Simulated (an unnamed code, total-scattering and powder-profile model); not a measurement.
**What does this PDF say?**

The sample is crystalline RbRu2N2. Simulated PDF in the usual small-box form: Gaussian pair peaks weighted by bi bj/⟨b⟩² (atomic numbers for X-rays), the baseline −4πρ₀r, resolution damping and a Fourier cut at Qmax. Settings: X-ray weights (bi = Z), Uiso Ru 0.006, Rb 0.006, N 0.0107 Å², Qmax 27 Å⁻¹, Qdamp 0.04 Å⁻¹, Qbroad 0.017 Å⁻¹, δ₂ 2.5 Å², r up to 12.0 Å.

r in Å, G in Å⁻²: 1.00 -0.8, 1.20 -0.9, 1.40 -1.0, 1.60 -1.2, 1.80 -1.3, 2.00 0.5, 2.20 -0.7, 2.40 -1.4, 2.60 4.9, 2.80 -1.5, 3.00 -2.3, 3.20 -1.9, 3.40 -0.1, 3.60 8.9, 3.80 1.2, 4.00 -2.4, 4.20 -1.1, 4.40 -2.5, 4.60 -3.4, 4.80 -3.5, 5.00 0.5, 5.20 8.7, 5.40 -1.4, 5.60 -2.0, 5.80 0.9, 6.00 -2.2, 6.20 -0.5, 6.40 -0.5, 6.60 2.1, 6.80 0.2, 7.00 -3.7, 7.20 2.9, 7.40 3.7, 7.60 -3.2, 7.80 -3.0, 8.00 -0.5, 8.20 7.7, 8.40 5.5, 8.60 -0.4, 8.80 -5.8, 9.00 -5.0, 9.20 -2.7, 9.40 0.7, 9.60 2.4, 9.80 2.3, 10.00 0.5, 10.20 1.7, 10.40 3.5, 10.60 -2.7, 10.80 -2.4, 11.00 -4.0, 11.20 1.9, 11.40 0.1, 11.60 1.0, 11.80 -1.8, 12.00 -1.5

Q: Which pairs make the first peaks, at what distances and how many?

| maximum (Å) | G (Å⁻²) | heaviest pairs near it |
| --- | --- | --- |
| 2.07 | 1.3 | Ru–N 2.074 Å, 4 per Ru on average |
| 2.61 | 4.9 | Ru–Ru 2.608 Å, 4 per Ru on average |
| 3.63 | 9.3 | Ru–Rb 3.589 Å, 4 per Ru on average; Ru–Ru 3.689 Å, 4 per Ru on average; Rb–Rb 3.689 Å, 4 per Rb on average |
| 4.22 | -1.1 | Ru–N 4.232 Å, 8 per Ru on average |

Weights bi bj/⟨b⟩² an atom pair: Ru–Ru 2.51, Ru–Rb 2.11, Ru–N 0.40, Rb–Rb 1.77, Rb–N 0.34, N–N 0.06.

Further pairs under 3.3 Å, not among the heaviest above: N–N 3.226 Å, 4 per N.

Some elements scatter nearly alike (Ru and Rb), so their split among the neighbours comes from the model, not from G(r).

Below the shortest distance G follows −4πρ₀r with ρ₀ = 0.0597 Å⁻³, a slope of -0.750 Å⁻³. The cut at Qmax adds ripples of period 2π/Qmax = 0.23 Å.

The structure:

Space group I4/mmm (no. 139), a = 3.6890 Å, c = 12.3149 Å.

```
site  atom    x    y       z
  4d    Ru  1/2    0     1/4
  2a    Rb    0    0       0
  4e     N  1/2  1/2  0.1729
```

A made-up structure: cell and coordinates come from a PBE relaxation of a made-up starting structure.

Run time: 24 s on 4 threads of Arm Neoverse V1, shared host (unnamed code, cell relaxation, PBE, RbRu2N2, 5 atoms, k-mesh 9×9×9, cutoff 420 eV).

[Logs are printed without paths, hosts, clocks, repeated set-up lines and the standing remarks that a program may print on its own settings, such as how far it seeks lower states.]

[A formula made up here can match a known compound.]
